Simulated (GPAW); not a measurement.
# 1T-CrSeTe monolayer in an electric field, part 3 of 3

Wanted: the out-of-plane polarisability of 1T-CrSeTe monolayer.

GPAW 26.7.0; GPAW, PAW setups; layer in a repeated cell with vacuum, relaxation of atoms and in-plane cell (the session's first sound run).

So far, dipole along the normal (e·Å): step 2 (relaxing the atoms) -0.0375; step 3 (the slab's potential) -0.0252; step 4 (field on) -0.0936; step 5 (In a field) -0.0594.

**8. In a field**

Level of this step: GPAW, PAW setups; slab in vacuum (GPAW).

Contents of run.py:

```python
import json
import numpy as np
from ase import Atoms
from gpaw import GPAW, PW
from gpaw.external import ConstantElectricField

slab = Atoms(
    ['Te', 'Cr', 'Se'],
    positions=[
        [1.77613, 1.02545, 7.00000],
        [-0.00000, -0.00000, 8.84632],
        [0.00000, 2.05090, 10.19538]],
    cell=[[3.55226, -0.0, 0.0], [-1.77613, 3.07635, 0.0], [0.0, 0.0, 17.1954]],
    pbc=[True, True, False],
    magmoms=[0.0, 3.0, 0.0])

slab.calc = GPAW(mode=PW(400), xc='PBE', kpts={'size': (9, 9, 1), 'gamma': True},
                 occupations={'name': 'fermi-dirac', 'width': 0.05}, nbands='160%',
                 convergence={'density': 1e-05}, maxiter=200,
                 poissonsolver={'dipolelayer': 'xy'},
                 external=ConstantElectricField(0.1, [0, 0, 1]),
                 symmetry={'tolerance': 1e-3}, txt='slab.txt')
result = {}
energy = slab.get_potential_energy()
fermi = slab.calc.get_fermi_level()
v = slab.calc.get_electrostatic_potential().mean((0, 1)) - fermi
n = slab.calc.get_pseudo_density().mean((0, 1))
L = slab.cell[2, 2]
z = np.arange(len(v)) * L / len(v)
low, high = slab.positions[:, 2].min(), slab.positions[:, 2].max()
below, above = np.interp([low - 4.8, high + 4.8], z, v)
slopes = [np.interp(x, z, np.gradient(v, z)) for x in (low - 4.8, high + 4.8)]
eps = np.array([[slab.calc.get_eigenvalues(k, s) for k in range(len(slab.calc.get_ibz_k_points()))]
                for s in range(slab.calc.get_number_of_spins())]) - fermi
top, bottom = eps[eps < 0].max(), eps[eps > 0].min()
dipole = slab.get_dipole_moment()[2]
print(f'energy {energy:.4f} eV, Fermi level {fermi:.4f} eV, dipole {dipole:.5f} e A')
print(f'potential 4.8 A off the faces, from the Fermi level: lower {below:.4f} eV, upper {above:.4f} eV')
print(f'slope of the potential there: lower {slopes[0]:.5f}, upper {slopes[1]:.5f} eV/A')
print(f'nearest levels on the mesh: {top:.4f} and {bottom:.4f} eV')
print('magnetic moment', round(slab.get_magnetic_moment(), 3))
result.update(energy=energy, fermi=fermi, dipole=dipole, below=below, above=above, slopes=slopes, edges=[top, bottom],
              z=z.tolist(), v=v.tolist(), n=n.tolist(), positions=slab.positions.tolist(),
              forces=slab.get_forces(apply_constraint=False).tolist(), moments=slab.get_magnetic_moments().tolist())
json.dump(result, open('result.json', 'w'))
```

The run is started by

```console
> OMP_NUM_THREADS=1 OPENBLAS_NUM_THREADS=1 python run.py
```

The program printed:

```text
energy -17.0756 eV, Fermi level -0.9474 eV, dipole 0.00912 e A
potential 4.8 A off the faces, from the Fermi level: lower 5.3013 eV, upper 5.1503 eV
slope of the potential there: lower -0.00032, upper 0.00007 eV/A
nearest levels on the mesh: -0.0546 and 0.0035 eV
magnetic moment 2.483
```

The job ended after 95 s (1 thread of AMD EPYC 7B13 (Zen 3), shared host; peak memory 0.31 GiB).

Electrostatic potential energy of an electron (without an applied field's), less the Fermi level, planar mean against z:

```
z (Å)  electrostatic potential energy of an electron (without an applied field's), less the Fermi level, planar mean (eV)
  0.0                                                                                                                5.23
  0.5                                                                                                                5.30
  1.0                                                                                                                5.30
  1.5                                                                                                                5.30
  2.0                                                                                                                5.30
  2.5                                                                                                                5.30
  3.0                                                                                                                5.30
  3.5                                                                                                                5.30
  4.0                                                                                                                5.28
  4.5                                                                                                                5.24
  5.0                                                                                                                5.04
  5.5                                                                                                                4.27
  6.0                                                                                                                1.25
  6.5                                                                                                               -8.68
  7.0                                                                                                               -20.2
  7.5                                                                                                               -9.47
  8.0                                                                                                               -2.36
  8.5                                                                                                               -7.01
  9.0                                                                                                               -10.1
  9.5                                                                                                               -6.03
 10.0                                                                                                               -14.9
 10.5                                                                                                               -10.5
 11.0                                                                                                               0.939
 11.5                                                                                                                4.22
 12.0                                                                                                                4.95
 12.5                                                                                                                5.11
 13.0                                                                                                                5.14
 13.5                                                                                                                5.15
 14.0                                                                                                                5.15
 14.5                                                                                                                5.15
 15.0                                                                                                                5.15
 15.5                                                                                                                5.15
 16.0                                                                                                                5.15
 16.5                                                                                                                5.15
 17.0                                                                                                                5.18
```

The dipole is now 0.00912 e Å, against -0.025 in the run without a field.

**9. In a field**

run.py: that of step 8 with these lines changed.

```diff
@@ -20,3 +20,3 @@
                  poissonsolver={'dipolelayer': 'xy'},
-                 external=ConstantElectricField(0.1, [0, 0, 1]),
+                 external=ConstantElectricField(0.2, [0, 0, 1]),
                  symmetry={'tolerance': 1e-3}, txt='slab.txt')
```

The program printed:

```text
energy -17.0782 eV, Fermi level -0.9573 eV, dipole 0.04343 e A
potential 4.8 A off the faces, from the Fermi level: lower 5.6006 eV, upper 4.8814 eV
slope of the potential there: lower -0.00040, upper 0.00005 eV/A
nearest levels on the mesh: -0.0534 and 0.0041 eV
magnetic moment 2.481
```

The job ended after 93 s (1 thread; peak memory 0.31 GiB).

The dipole is now 0.0434 e Å, against -0.025 in the run without a field.

**10. Field on**

run.py: that of step 9 with these lines changed.

```diff
@@ -20,3 +20,3 @@
                  poissonsolver={'dipolelayer': 'xy'},
-                 external=ConstantElectricField(0.2, [0, 0, 1]),
+                 external=ConstantElectricField(0.3, [0, 0, 1]),
                  symmetry={'tolerance': 1e-3}, txt='slab.txt')
```

The program printed:

```text
energy -17.0842 eV, Fermi level -0.9681 eV, dipole 0.07779 e A
potential 4.8 A off the faces, from the Fermi level: lower 5.9017 eV, upper 4.6137 eV
slope of the potential there: lower -0.00050, upper 0.00004 eV/A
nearest levels on the mesh: -0.0522 and 0.0046 eV
magnetic moment 2.479
```

Elapsed: 90 s, on 1 thread; peak memory 0.31 GiB.

The dipole is now 0.0778 e Å, against -0.025 in the run without a field.

**11. The series**

The members are put on one axis.

This step: induced dipole against applied field (GPAW 26.7.0).

Table of dipole along the normal by field:

```
field (V/Å)  dipole along the normal (e·Å)
     -0.200                        -0.0936
     -0.100                        -0.0594
     -0.050                        -0.0423
      0.000                        -0.0252
      0.050                       -0.00802
      0.100                        0.00912
      0.200                         0.0434
      0.300                         0.0778
```

**12. A changed run**

One more run, with changed settings.

This step: GPAW, PAW setups; slab in vacuum (GPAW 26.7.0).

run.py: that of step 10 with these lines changed.

```diff
@@ -4,3 +4,2 @@
 from gpaw import GPAW, PW
-from gpaw.external import ConstantElectricField
 
@@ -16,7 +15,6 @@
 
-slab.calc = GPAW(mode=PW(400), xc='PBE', kpts={'size': (9, 9, 1), 'gamma': True},
+slab.calc = GPAW(mode=PW(60), xc='PBE', kpts={'size': (9, 9, 1), 'gamma': True},
                  occupations={'name': 'fermi-dirac', 'width': 0.05}, nbands='160%',
-                 convergence={'density': 1e-05}, maxiter=200,
+                 convergence={'density': 1e-05}, maxiter=75,
                  poissonsolver={'dipolelayer': 'xy'},
-                 external=ConstantElectricField(0.3, [0, 0, 1]),
                  symmetry={'tolerance': 1e-3}, txt='slab.txt')
```

The program printed:

```text
energy 62.6383 eV, Fermi level 2.0183 eV, dipole -0.01470 e A
potential 4.8 A off the faces, from the Fermi level: lower 3.3804 eV, upper 3.0939 eV
slope of the potential there: lower -0.05891, upper -0.02334 eV/A
nearest levels on the mesh: -0.0186 and 0.0186 eV
magnetic moment 0.0
```

It took 9.8 s on 1 thread; peak memory 0.12 GiB.

The run finished. A setting was moved off its sound value on purpose, so it serves as a test and not as the result.

The fault put into the input: a cutoff far too low (ecut = 60).

The two runs compared:

```
                     quantity   this run  sound run  difference
dipole along the normal (e·Å)  -0.014701  -0.025215      0.0105
 sum of the site moments (μB)   3.520e-6     2.3384       -2.34
```

The two runs differ clearly in the sum of the site moments: 3.5e-6 μB against 2.34 μB.

**13. What came out**

| Property | Result |
| --- | --- |
| work function, upper and lower face | 5.420 and 5.004 eV |
| dipole along the normal | -0.0252 e Å |
| induced dipole per field | 0.343 e Å per V/Å |
| out-of-plane polarisability per area, α/(ε0 A) | 5.68 Å |

What this shows: The field induces 0.343 e Å per V/Å, a polarisable thickness α/(ε0 A) of 5.68 Å beside 3.20 Å between the outermost nuclei. A perfect conductor would give the distance between its two image planes; a dielectric of thickness t gives t(1 - 1/ε). The two faces differ by 0.42 eV, the step that the slab's dipole makes (e p/(ε0 A) gives 0.42 eV), so the dipole layer is needed. The induced dipole is linear in the field over this range. The relaxation of atoms and cell ran in a fully periodic cell without the dipole layer, so the atoms of this polar layer felt a small spurious field. One magnetic start was tried; another order may lie lower. The layer's cell and atoms come from the relaxation; spin-orbit coupling and temperature are left out.

[Logs are printed without paths, hosts, clocks, repeated set-up lines and the standing remarks that a program may print on its own settings, such as how far it seeks lower states.]

[Hosts, paths, dates, database ids (printed as entryN), source tags and the programs' standing remarks are cut or masked in the printed files.]
